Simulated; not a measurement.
# IrCl3 monolayer in a perpendicular field

What dipole does a perpendicular field induce in the IrCl3 monolayer, and does the gap follow? A positive field points along +c.

Program: an electronic-structure code. Level of theory: plane-wave DFT, PBE-D3(BJ), built-in PAW. Results are calculated unless marked as measured.

### Step 1. Set-up

The cell holds 8 atoms: 6 Cl and 2 Ir. Its edges and angles: a = 6.028 Å, b = 6.028 Å, c = 36.449 Å, α = 90.0°, β = 90.0°, γ = 120.0°. Vacuum lies along c.

### Step 2. Relaxation

The starting cell is a guess, so the in-plane lattice and the atoms are relaxed first, with the slab cut off from its images along the normal.

Input file input.yaml:

```yaml
crystal:
  lattice:
    - [6.02825, 0.0, 0.0]
    - [-3.014125, 5.2206176404, 0.0]
    - [0.0, 0.0, 36.448882002]
  atoms:
    - { symbol: Cl, position: [0.64, 0.0, 0.4622912714] }
    - { symbol: Cl, position: [0.0, 0.64, 0.4622912714] }
    - { symbol: Cl, position: [0.36, 0.36, 0.4622912714] }
    - { symbol: Ir, position: [0.3333333333, 0.6666666667, 0.5] }
    - { symbol: Ir, position: [0.6666666667, 0.3333333333, 0.5] }
    - { symbol: Cl, position: [0.36, 0.0, 0.5377087286] }
    - { symbol: Cl, position: [0.0, 0.36, 0.5377087286] }
    - { symbol: Cl, position: [0.64, 0.64, 0.5377087286] }
  periodic: [true, true, false]
kpoints:
  mp_grid: { grid: [6, 6, 1] }
hamiltonian:
  xc: pbe
  dispersion: d3bj
scf:
  occupations: { method: fermi_dirac, width: 0.05 }
  convergence: { dr2_threshold: 1.0e-09 }
relax:
  f_tol: 0.004
  max_steps: 90
  cell: {}
output:
  write_potential: true
  write_density: true
  volumetric_format: npy
```

The run is started by

```
$ dft run input.yaml --threads 2 --pin off --max-ram 3072MiB --backend cpu --events-out ev --progress --plain --runs-dir out
```

Numbers of over 12 decimals in the logs are rounded to 6 here.

Log:

```text
Warning: relax.cell: scf.convergence.dr2_threshold = 1e-9 eV is looser than the 4.92204731531e-10 eV advised for a relaxation that steers and ends on the stress (1e-10 eV for each atom of the cell: 8, times the square of relax.cell.stress_2d_tol = 0.05 N/m over 12.7 Å (the atoms' height at the walk's start and 5 Å past either face), 3.922e-2 GPa, over a crystal's default 0.05). What an SCF threshold leaves in a stress goes as its square root, and in the free energy as the threshold itself, and one threshold admits the most on a small cell: [figures from the program's tests cut] Set scf.convergence.dr2_threshold to 4.92204731531e-10 eV or tighter. [rest of the remark cut]
Engine: dft, aarch64-unknown-linux-gnu
Pseudopotentials: kind: paw
Pseudopotential: Cl, paw, valence charge 7, recommended cutoff 420 eV (normal), Cl.paw
Pseudopotential: Ir, paw, valence charge 17, recommended cutoff 420 eV (normal), Ir.paw
Functional definition: PBE
  parameter kappa = 0.804
  parameter beta = 0.066725
  exchange = pbe_x(kappa = kappa, mu = beta*pi^2/3)
  correlation = pbe_c(beta = beta)
Crystal: 8 atoms, lattice volume = 1147.090 Å³
Basis set: ecut = 420 eV, 22399 PW (Γ), exchange–correlation on 90×90×500 points (8 copies of the dense FFT grid, shifted against one another)
Bands: 46, of which v1, the nominal top of the filled ones, is band 38 counted from 1 (37 counted from 0)
Symmetry: 12 space group operations
Space group: P-31m (ITA 162), of the structure as read, at distance tolerance 1.0e-4 Å
k-points: 7 of 36
Non-local potential: Cl, projectors of the file, l = 0: 2, l = 1: 2, l = 2: 2
Non-local potential: Ir, projectors of the file, l = 0: 3, l = 1: 2, l = 2: 2, l = 3: 1
PAW form: soft (Blöchl's): semilocal exchange-correlation on the pseudo side does not see the compensation charge
PAW one-centre angular grid: Cl, 110 points (default); XC on 64 Gauss nodes
PAW one-centre angular grid: Ir, 590 points (default); XC on 64 Gauss nodes
Initial density: superposition of atomic densities (neutral atoms: chi_scale 0, normalization atom), corrected by the library's trained network
Initial wavefunctions: pseudopotential atomic-orbital guess
Functional: x = pbe(κ = 0.804, μ = 0.219515), c = pbe(β = 0.066725)
SCF iter   1: F=—  HF=-30352.951213 eV  |F-HF|=—  |Δ(HF+E_count)|=         —  Δρ=7.27e-4  dr2=4.96e-3  ethr=1.77e-3  ⟨swp⟩=13.6  Hψ=2011  notcnv=0
preconditioner: auto → Resta (q_TF=auto, 1.736 Å⁻¹)  ε∞=1.8  [insulator: Δε(μ)=1.979 eV  Ē_g=9.756 eV  σ=0.050 eV  W_gap=1.00  n_scr=110 (ndim 8)  ℏωp=8.5 eV  f_vac=0.820  D(μ)=0.00/eV (n_scr^D=0)  ε∞_Penn≈1.8  vacuum switching on, ρ_ref=6.9e-3 e/Å³]
SCF iter   2: F=—  HF=-30352.955774 eV  |F-HF|=—  |Δ(HF+E_count)|=   4.56e-3  Δρ=4.02e-4  dr2=1.51e-3  ethr=6.52e-6  ⟨swp⟩=4.4  Hψ=885  notcnv=0  defer=1
SCF iter   3: F=—  HF=-30352.957744 eV  |F-HF|=—  |Δ(HF+E_count)|=   1.97e-3  Δρ=2.26e-4  dr2=8.88e-4  ethr=1.98e-6  ⟨swp⟩=2.7  Hψ=720  notcnv=0
SCF iter   4: F=—  HF=-30352.958268 eV  |F-HF|=—  |Δ(HF+E_count)|=   5.24e-4  Δρ=3.83e-5  dr2=3.07e-5  ethr=1.17e-6  ⟨swp⟩=3.7  Hψ=591  notcnv=0
SCF iter   5: F=—  HF=-30352.958228 eV  |F-HF|=—  |Δ(HF+E_count)|=   4.06e-5  Δρ=1.49e-5  dr2=2.16e-6  ethr=4.03e-8  ⟨swp⟩=3.0  Hψ=684  notcnv=0
SCF iter   6: F=—  HF=-30352.958168 eV  |F-HF|=—  |Δ(HF+E_count)|=   5.95e-5  Δρ=4.70e-6  dr2=3.22e-7  ethr=2.85e-9  ⟨swp⟩=3.1  Hψ=626  notcnv=0
SCF iter   7: F=—  HF=-30352.958169 eV  |F-HF|=—  |Δ(HF+E_count)|=   4.83e-7  Δρ=1.42e-6  dr2=2.94e-8  ethr=4.23e-10  ⟨swp⟩=3.0  Hψ=602  notcnv=0
SCF iter   8: F=-30352.958169 eV  HF=-30352.958169 eV  |F-HF|=5.65e-9  |Δ(HF+E_count)|=   1.16e-7  Δρ=2.53e-7  dr2=5.01e-10  ethr=1.32e-12  ⟨swp⟩=9.0  Hψ=2805  notcnv=0
SCF 1 converged in 8 iterations: F = -30352.958169 eV  dr2 = 5.01e-10
  greatest PAW one-centre occupation: 1.000 electrons in one spin orbital (limit 2), on the Ir atom at site 4 (counted from 0), in its partial waves of l = 0
relax step   1: F+E_penalty+E_count = -30352.95816889 eV  Δ(F+E_penalty+E_count) = +0.000e0 eV  max|allowed force component| = 3.793e-1 eV/Å  Δτ_max = 0.0000 Å  P = -0.206 N/m  Ω = 1147.090 Å³  fix = [c, alpha, beta]  reactions: c +0.000 N/m  (8 SCF iters, accepted)
Crystal: 8 atoms, lattice volume = 1154.956 Å³
Basis set: ecut = 420 eV, 22519 PW (Γ), exchange–correlation on 90×90×500 points (8 copies of the dense FFT grid, shifted against one another)
Initial density: handed on by an earlier stage of this run
Initial wavefunctions: those handed on with the density
iter 1 solved again at ethr=1.78e-4 eV; its pass at ethr=3.10e-3 eV (dr2=1.35e-1 eV) is discarded
SCF iter   1: F=—  HF=-30353.052893 eV  |F-HF|=—  |Δ(HF+E_count)|=         —  Δρ=5.52e-3  dr2=1.35e-1  ethr=1.78e-4  ⟨swp⟩=2.9  Hψ=1736  notcnv=0
preconditioner: auto → Resta (q_TF=auto, 1.734 Å⁻¹)  ε∞=1.7  [insulator: Δε(μ)=2.067 eV  Ē_g=9.872 eV  σ=0.050 eV  W_gap=1.00  n_scr=110 (ndim 8)  ℏωp=8.5 eV  f_vac=0.827  D(μ)=0.00/eV (n_scr^D=0)  ε∞_Penn≈1.7  vacuum switching on, ρ_ref=7.1e-3 e/Å³]
SCF iter   2: F=—  HF=-30353.021303 eV  |F-HF|=—  |Δ(HF+E_count)|=   3.16e-2  Δρ=2.45e-3  dr2=2.62e-2  ethr=1.78e-4  ⟨swp⟩=3.0  Hψ=562  notcnv=0
SCF iter   3: F=—  HF=-30353.018745 eV  |F-HF|=—  |Δ(HF+E_count)|=   2.56e-3  Δρ=8.29e-4  dr2=1.31e-2  ethr=3.44e-5  ⟨swp⟩=4.0  Hψ=797  notcnv=0
SCF iter   4: F=—  HF=-30353.016394 eV  |F-HF|=—  |Δ(HF+E_count)|=   2.35e-3  Δρ=2.48e-4  dr2=9.82e-4  ethr=1.72e-5  ⟨swp⟩=2.3  Hψ=505  notcnv=0
SCF iter   5: F=—  HF=-30353.016258 eV  |F-HF|=—  |Δ(HF+E_count)|=   1.36e-4  Δρ=6.93e-5  dr2=3.66e-5  ethr=1.29e-6  ⟨swp⟩=3.1  Hψ=572  notcnv=0
SCF iter   6: F=—  HF=-30353.016271 eV  |F-HF|=—  |Δ(HF+E_count)|=   1.32e-5  Δρ=1.44e-5  dr2=1.69e-6  ethr=4.82e-8  ⟨swp⟩=3.0  Hψ=756  notcnv=0
SCF iter   7: F=—  HF=-30353.016194 eV  |F-HF|=—  |Δ(HF+E_count)|=   7.74e-5  Δρ=2.95e-6  dr2=5.86e-8  ethr=2.23e-9  ⟨swp⟩=3.1  Hψ=689  notcnv=0
SCF iter   8: F=—  HF=-30353.016194 eV  |F-HF|=—  |Δ(HF+E_count)|=   5.81e-8  Δρ=6.11e-7  dr2=4.27e-9  ethr=7.71e-11  ⟨swp⟩=2.6  Hψ=674  notcnv=0
SCF iter   9: F=-30353.016194 eV  HF=-30353.016194 eV  |F-HF|=3.20e-10  |Δ(HF+E_count)|=   4.84e-9  Δρ=1.06e-7  dr2=1.23e-10  ethr=1.32e-12  ⟨swp⟩=11.0  Hψ=2475  notcnv=0
SCF 2 converged in 9 iterations: F = -30353.016194 eV  dr2 = 1.23e-10
relax step   2: F+E_penalty+E_count = -30353.01619372 eV  Δ(F+E_penalty+E_count) = -5.802e-2 eV  max|allowed force component| = 2.597e-1 eV/Å  Δτ_max = 0.1472 Å  P = -0.052 N/m  Ω = 1154.956 Å³  energy of the carried Pulay correction = -1.273e-4 eV  fix = [c, alpha, beta]  reactions: c -0.000 N/m  (9 SCF iters, accepted)
[...]
SCF iter   5: F=—  HF=-30353.060689 eV  |F-HF|=—  |Δ(HF+E_count)|=   3.72e-5  Δρ=2.74e-5  dr2=5.45e-6  ethr=2.56e-7  ⟨swp⟩=2.6  Hψ=498  notcnv=0
SCF iter   6: F=—  HF=-30353.060620 eV  |F-HF|=—  |Δ(HF+E_count)|=   6.88e-5  Δρ=5.51e-6  dr2=2.94e-7  ethr=7.17e-9  ⟨swp⟩=3.1  Hψ=669  notcnv=0
SCF iter   7: F=—  HF=-30353.060620 eV  |F-HF|=—  |Δ(HF+E_count)|=   1.23e-7  Δρ=1.69e-6  dr2=1.86e-8  ethr=3.87e-10  ⟨swp⟩=2.9  Hψ=635  notcnv=0
SCF iter   8: F=—  HF=-30353.060620 eV  |F-HF|=—  |Δ(HF+E_count)|=   1.76e-8  Δρ=3.59e-7  dr2=1.57e-9  ethr=2.45e-11  ⟨swp⟩=2.9  Hψ=630  notcnv=0
SCF iter   9: F=-30353.060620 eV  HF=-30353.060620 eV  |F-HF|=2.18e-11  |Δ(HF+E_count)|=  5.20e-10  Δρ=5.56e-8  dr2=3.01e-11  ethr=1.32e-12  ⟨swp⟩=10.4  Hψ=2429  notcnv=0
SCF 3 converged in 9 iterations: F = -30353.060620 eV  dr2 = 3.01e-11
relax step   3: F+E_penalty+E_count = -30353.06061990 eV  Δ(F+E_penalty+E_count) = -4.443e-2 eV  max|allowed force component| = 3.488e-2 eV/Å  Δτ_max = 0.0642 Å  P = +0.093 N/m  Ω = 1160.976 Å³  energy of the carried Pulay correction = -2.242e-4 eV  fix = [c, alpha, beta]  reactions: c +0.000 N/m  (9 SCF iters, accepted)
[...]
relax step   4: F+E_penalty+E_count = -30353.06112155 eV  Δ(F+E_penalty+E_count) = -5.016e-4 eV  max|allowed force component| = 1.858e-3 eV/Å  Δτ_max = 0.0050 Å  P = +0.017 N/m  Ω = 1161.018 Å³  energy of the carried Pulay correction = -2.249e-4 eV  fix = [c, alpha, beta]  reactions: c +0.000 N/m  (7 SCF iters, accepted)
Initial wavefunctions: pseudopotential atomic-orbital guess (no wavefunctions were taken with the density)
iter 1 solved again at ethr=5.73e-7 eV; its pass at ethr=3.10e-3 eV (dr2=4.35e-4 eV) is discarded
SCF iter   1: F=—  HF=-30353.060240 eV  |F-HF|=—  |Δ(HF+E_count)|=         —  Δρ=2.30e-5  dr2=2.10e-7  ethr=5.73e-7  ⟨swp⟩=5.4  Hψ=3220  notcnv=0
eigensolver tolerance schedule: the retry pair's looser diagonalisation over-reported the residual by 2074.57 of it (diagonalisation noise at 0.62 of the residual, at the tolerance the schedule requests for it); recorded, not acted on — ethr = c·dr2/N_el stays at c = 1.0e-1
preconditioner: auto → Resta (q_TF=auto, 1.732 Å⁻¹)  ε∞=1.7  [insulator: Δε(μ)=2.081 eV  Ē_g=9.866 eV  σ=0.050 eV  W_gap=1.00  n_scr=110 (ndim 8)  ℏωp=8.4 eV  f_vac=0.825  D(μ)=0.00/eV (n_scr^D=0)  ε∞_Penn≈1.7  vacuum switching on, ρ_ref=7.1e-3 e/Å³]
SCF iter   2: F=—  HF=-30353.060895 eV  |F-HF|=—  |Δ(HF+E_count)|=   6.55e-4  Δρ=1.15e-5  dr2=4.76e-8  ethr=2.76e-10  ⟨swp⟩=4.3  Hψ=1049  notcnv=0
SCF iter   3: F=—  HF=-30353.061332 eV  |F-HF|=—  |Δ(HF+E_count)|=   4.37e-4  Δρ=8.05e-7  dr2=1.68e-9  ethr=6.26e-11  ⟨swp⟩=3.0  Hψ=703  notcnv=0
iter 4 met the thresholds in force, and the SCF goes on: an eigenvalue changes by 25.90 meV, over its tolerance of 1.06 meV (output.eigenvalues, Limitations)
SCF iter   4: F=-30353.061342 eV  HF=-30353.061341 eV  |F-HF|=9.06e-7  |Δ(HF+E_count)|=   8.92e-6  Δρ=2.11e-7  dr2=5.20e-10  ethr=1.32e-12  ⟨swp⟩=26.7  Hψ=3089  notcnv=0
iter 5 met the thresholds in force, and the SCF goes on: an eigenvalue changes by 14.33 meV, over its tolerance of 1.08 meV (output.eigenvalues, Limitations)
SCF iter   5: F=-30353.061342 eV  HF=-30353.061342 eV  |F-HF|=2.39e-7  |Δ(HF+E_count)|=   6.68e-7  Δρ=1.23e-7  dr2=2.40e-10  ethr=1.00e-12  ⟨swp⟩=11.3  Hψ=2256  notcnv=0
Mixer restart at iter 5: flushing history
SCF iter   6: F=-30353.061342 eV  HF=-30353.061342 eV  |F-HF|=2.68e-9  |Δ(HF+E_count)|=   2.40e-7  Δρ=3.33e-7  dr2=2.89e-9  ethr=1.00e-12  ⟨swp⟩=2.3  Hψ=576  notcnv=0  κ⁻¹=1.0e0(r=1)
SCF iter   7: F=-30353.061342 eV  HF=-30353.061342 eV  |F-HF|=7.28e-11  |Δ(HF+E_count)|=  6.40e-10  Δρ=1.03e-8  dr2=2.53e-12  ethr=1.00e-12  ⟨swp⟩=11.6  Hψ=2378  notcnv=0
SCF 5 converged in 7 iterations: F = -30353.061342 eV  dr2 = 2.53e-12
relax step   5: F+E_penalty+E_count = -30353.06134176 eV  Δ(F+E_penalty+E_count) = -2.202e-4 eV  max|allowed force component| = 1.854e-3 eV/Å  Δτ_max = 0.0000 Å  P = +0.017 N/m  Ω = 1161.018 Å³  fix = [c, alpha, beta]  reactions: c +0.000 N/m  stress off target by 1.69e-2 N/m on what of the cell is left free  SCF on the basis re-selected at this cell (its energy is not comparable with the rows above)  (7 SCF iters)
basis re-selected at this cell: Δ(F+E_penalty+E_count) = -2.202e-4 eV, ΔP = -0.000 N/m vs the last step (what re-selecting the basis moved, of the pressure what is left beyond the Pulay correction that the steps carried, after the strain that the cell walked since its last selection, with what the two solves' SCF thresholds leave and, on support functions, any second-order correction that the steps lacked; it is no m [...]
SCF converged after 7 iterations
an eigenvalue changed by more than its tolerance at an iteration that met the thresholds in force, so the SCF went on 2 times, its first undamped step at iteration 5: the last check found none over its tolerance
Free energy (F): -30353.061342 eV
Harris-Foulkes:  -30353.061342 eV  (|F-HF|=7.28e-11)
Internal energy: -30353.061342 eV  (E = F + TS)
E sigma→0 (E₀):  -30353.061342 eV
Fermi energy:    -5.109795 eV
--- Per-component energies (eV) ---
  E_band       = -1752.739924
  E_kinetic    = 2213.348305
  E_local      = -135062.352063  (includes V_loc(G=0)·N_el)
  E_nonlocal   = 318.185172
  E_hartree    = 66275.363340
  E_xc         = -1174.575302
  E_vxc        = -1326.892581  (∫ρ·V_xc dr)
  E_paw        = -22403.085084  (= ΣΔE_a)
  E_vpaw       = -445.756334  (= ΣTr[D̂ρ^β])
  E_aug_tail   = 0.000674  (compensation charges beyond the density's cutoff)
  E_ewald      = 59481.525728
  E_disp       = -1.472112  (pairwise vdW)
  E_smearing   = -0.000000  (= −TS)
  E_closure    = -0.000000  (closes the sum)
  Σ components = -30353.061342   (vs F -30353.061342, Δ=0.00e0)
--- Forces (eV/Å), atoms counted from 1 ---
  atom   1  Cl     0.00185384     0.00000000     0.00032384
  atom   2  Cl    -0.00092692     0.00160547     0.00032384
  atom   3  Cl    -0.00092692    -0.00160547     0.00032384
  atom   4  Ir    -0.00000000    -0.00000000    -0.00000000
  atom   5  Ir    -0.00000000     0.00000000     0.00000000
  atom   6  Cl    -0.00185384    -0.00000000    -0.00032384
  atom   7  Cl     0.00092692    -0.00160547    -0.00032384
  atom   8  Cl     0.00092692     0.00160547    -0.00032384
  max |Σ_I F_I| component: 9.32e-18 eV/Å
--- 2D stress c σ (N/m, compression-positive) ---
        0.016880       0.000000      -0.000000
        0.000000       0.016880      -0.000000
       -0.000000      -0.000000       0.000000
  P = ½ c Tr σ = 0.0169 N/m
--- Band table (eV; the first three rows and the last of 7) ---
  k-point 0: bands = [... 34 lower, -6.8071, -6.5290, -6.2545, -6.2545, -3.9573, -3.9573, -3.7075, -3.7075, ... 4 higher]
  k-point 1: bands = [... 34 lower, -6.7133, -6.4347, -6.2788, -6.2481, -3.9742, -3.9535, -3.8337, -3.7253, ... 4 higher]
  k-point 2: bands = [... 34 lower, -6.6984, -6.3507, -6.2361, -6.1823, -4.0191, -3.9875, -3.8779, -3.7883, ... 4 higher]
  k-point 6: bands = [... 34 lower, -6.7407, -6.4368, -6.2087, -6.2087, -4.0210, -3.9216, -3.9216, -3.6962, ... 4 higher]
  ° read free of the cell's end (the report's vacuum.weakly_bound_levels)
--- Relaxed structure (4 steps of the walk, 4 accepted, 1 SCFs on fresh bases) ---
  F+E_penalty+E_count = -30353.06134176 eV   max|allowed force component| = 1.854e-3 eV/Å   (the final SCF, on the basis selected at the relaxed cell)
  cell:  # Å, volume = 1161.0179 Å³
    - [6.064738, 0.0, 0]
    - [-3.032369, 5.252217, 0]
    - [0, 0, 36.448882002]
  atoms:
    - { symbol: Cl, position: [0.648808, 4.776570836040588e-19, 0.464357] }
    - { symbol: Cl, position: [0, 0.648808, 0.464357] }
    - { symbol: Cl, position: [0.351192, 0.351192, 0.464357] }
    - { symbol: Ir, position: [0.333333, 0.666667, 0.5] }
    - { symbol: Ir, position: [0.666667, 0.333333, 0.5] }
    - { symbol: Cl, position: [0.351192, 4.776570836040588e-19, 0.535643] }
    - { symbol: Cl, position: [0, 0.351192, 0.535643] }
    - { symbol: Cl, position: [0.648808, 0.648808, 0.535643] }
```

It took 91 s on 2 threads of Arm Neoverse V1, shared host; peak memory 1.4 GiB.

Step by step:

| step | energy less that of the first step (eV) | largest force component (eV/Å) | volume (Å³) |
| --- | --- | --- | --- |
| 1 | 0.0000 | 0.3793 | 1147.09 |
| 2 | -0.0580 | 0.2597 | 1154.96 |
| 3 | -0.1025 | 0.0349 | 1160.98 |
| 4 | -0.1030 | 0.0019 | 1161.02 |
| 5* | -0.1032 | 0.0019 | 1161.02 |

Relaxation steps marked * repeat the geometry before them on a plane-wave basis chosen anew for their cell, so energy and pressure can jump there.

Forces are held to the 12 operations that the run works with; a distortion that breaks them can't arise in this run.

```
cell as run  before  after  change
      a (Å)   6.028  6.065  +0.6 %
      b (Å)   6.028  6.065  +0.6 %
```

The atoms that moved most (Å, along periodic axes as changes of fractional coordinates times the final cell, across vacuum about the mean position):

```csv
atom,dx,dy,dz,length
Cl3,-0.027,-0.046,0.075,0.092
Cl1,0.053,0.000,0.075,0.092
Cl2,-0.027,0.046,0.075,0.092
Cl7,0.027,-0.046,-0.075,0.092
Cl6,-0.053,0.000,-0.075,0.092
Cl8,0.027,0.046,-0.075,0.092
```

Final coordinates:

```cif
data_structure
_symmetry_space_group_name_H-M 'P 1'
_symmetry_Int_Tables_number 1
_cell_length_a 6.0647
_cell_length_b 6.0647
_cell_length_c 36.4489
_cell_angle_alpha 90.000
_cell_angle_beta 90.000
_cell_angle_gamma 120.000
_cell_volume 1161.02
loop_
_atom_site_label
_atom_site_type_symbol
_atom_site_fract_x
_atom_site_fract_y
_atom_site_fract_z
_atom_site_occupancy
Cl1 Cl 0.64881 0.00000 0.46436 1
Cl2 Cl 0.00000 0.64881 0.46436 1
Cl3 Cl 0.35119 0.35119 0.46436 1
Ir4 Ir 0.33333 0.66667 0.50000 1
Ir5 Ir 0.66667 0.33333 0.50000 1
Cl6 Cl 0.35119 0.00000 0.53564 1
Cl7 Cl 0.00000 0.35119 0.53564 1
Cl8 Cl 0.64881 0.64881 0.53564 1
```

Numbers from this step:

| Property | Result |
| --- | --- |
| gap on the k-mesh | 2.081 eV |

The lattice constant a goes from 6.028 to 6.065 Å.

(Continued in part 2 of 2.)

[Logs are printed without paths, hosts, clocks, repeated set-up lines and the standing remarks that a program may print on its own settings, such as how far it seeks lower states.]

[Hosts, paths, dates, database ids (printed as entryN), source tags and the programs' standing remarks are cut or masked in the printed files.]

[Maps of the electrostatic potential energy from the program leave out the sawtooth potential of an applied field or a dipole correction, so their vacuum need not be flat; planar profiles and work functions include it.]
